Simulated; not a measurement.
# Calculated records

**Simulated STM of Ni monolayer on Cu(100), started ferromagnetic**

The cell holds 10 atoms: 8 Cu and 2 Ni. Its edges and angles: a = 3.610 Å, b = 3.610 Å, c = 24.154 Å, α = 90.0°, β = 90.0°, γ = 90.0°. Vacuum lies along c.

```xyz
10
Lattice="3.6100 0.0000 0.0000 0.0000 3.6100 0.0000 0.0000 0.0000 24.1544" Properties=species:S:1:pos:R:3
Cu    0.0000    0.0000    8.5000
Cu    1.8050    1.8050    8.5000
Cu    0.0000    1.8050   10.3050
Cu    1.8050    0.0000   10.3050
Cu    0.0000    0.0000   12.1353
Cu    1.8050    1.8050   12.1353
Cu    0.0000    1.8050   13.9735
Cu    1.8050    0.0000   13.9735
Ni    0.0000    0.0000   15.7006
Ni    1.8050    1.8050   15.7006
```

| Property | Result |
| --- | --- |
| method | plane-wave DFT, PBE, built-in PAW; Tersoff-Hamann images (and 1 further level or step) |
| program | unnamed code |
| settings of one run | cutoff 420 eV, 16×16×1 k-mesh, Fermi-Dirac occupations, smearing width 0.05 eV, collinear spin, surface Ni monolayer on Cu(100), started ferromagnetic, biases (-0.2, -0.7, -1.5, 0.2, 0.7, 1.5) V, heights (2.5, 4) Å, starting moments 0 0 0 0 0 0 0 0 3 3 μB |
| cost | 4 runs, 5 min in all on 4 threads of Intel Xeon 6975P-C (Granite Rapids), shared host (the runs of this entry) |
| notes | The run is spin-polarised, with a total moment of 1.09 μB a cell (absolute 1.26). The program’s warnings: given moment on shells, moment headroom below auto and xc potential rough in thin density. The in-plane cell was held at the value typed in, not relaxed. |
| work function | 4.90 eV |
| filled states, sample bias -0.2 V, setpoint the mean density at 2.5 Å | corrugation 0.21 Å, highest over Ni |
| filled states, sample bias -0.2 V, setpoint the mean density at 4 Å | corrugation 0.039 Å, highest over Ni |
| filled states, sample bias -0.7 V, setpoint the mean density at 2.5 Å | corrugation 0.24 Å, highest over Ni |
| filled states, sample bias -0.7 V, setpoint the mean density at 4 Å | corrugation 0.043 Å, highest over Ni |
| filled states, sample bias -1.5 V, setpoint the mean density at 2.5 Å | corrugation 0.11 Å, highest over Ni |
| filled states, sample bias -1.5 V, setpoint the mean density at 4 Å | corrugation 0.017 Å, highest over Ni |
| empty states, sample bias +0.2 V, setpoint the mean density at 2.5 Å | corrugation 0.13 Å, highest over Ni |
| empty states, sample bias +0.2 V, setpoint the mean density at 4 Å | corrugation 0.018 Å, highest over Ni |
| empty states, sample bias +0.7 V, setpoint the mean density at 2.5 Å | corrugation 0.089 Å, highest over Ni |
| empty states, sample bias +0.7 V, setpoint the mean density at 4 Å | corrugation 0.010 Å, highest over Ni |
| empty states, sample bias +1.5 V, setpoint the mean density at 2.5 Å | corrugation 0.099 Å, highest over Ni |
| empty states, sample bias +1.5 V, setpoint the mean density at 4 Å | corrugation 0.014 Å, highest over Ni |

The bright spots lie over Ni in the filled states and over Ni in the empty states, with corrugations from 0.010 to 0.24 Å. Between 3 and 5 Å the density falls as exp(−2κz) with κ from 1.07 to 1.27 Å⁻¹, so the current drops by a factor of 8.5 to 13 per ångström.

[Logs are printed without paths, hosts, clocks, repeated set-up lines and the standing remarks that a program may print on its own settings, such as how far it seeks lower states.]

[Hosts, paths, dates, database ids (printed as entryN), source tags and the programs' standing remarks are cut or masked in the printed files.]
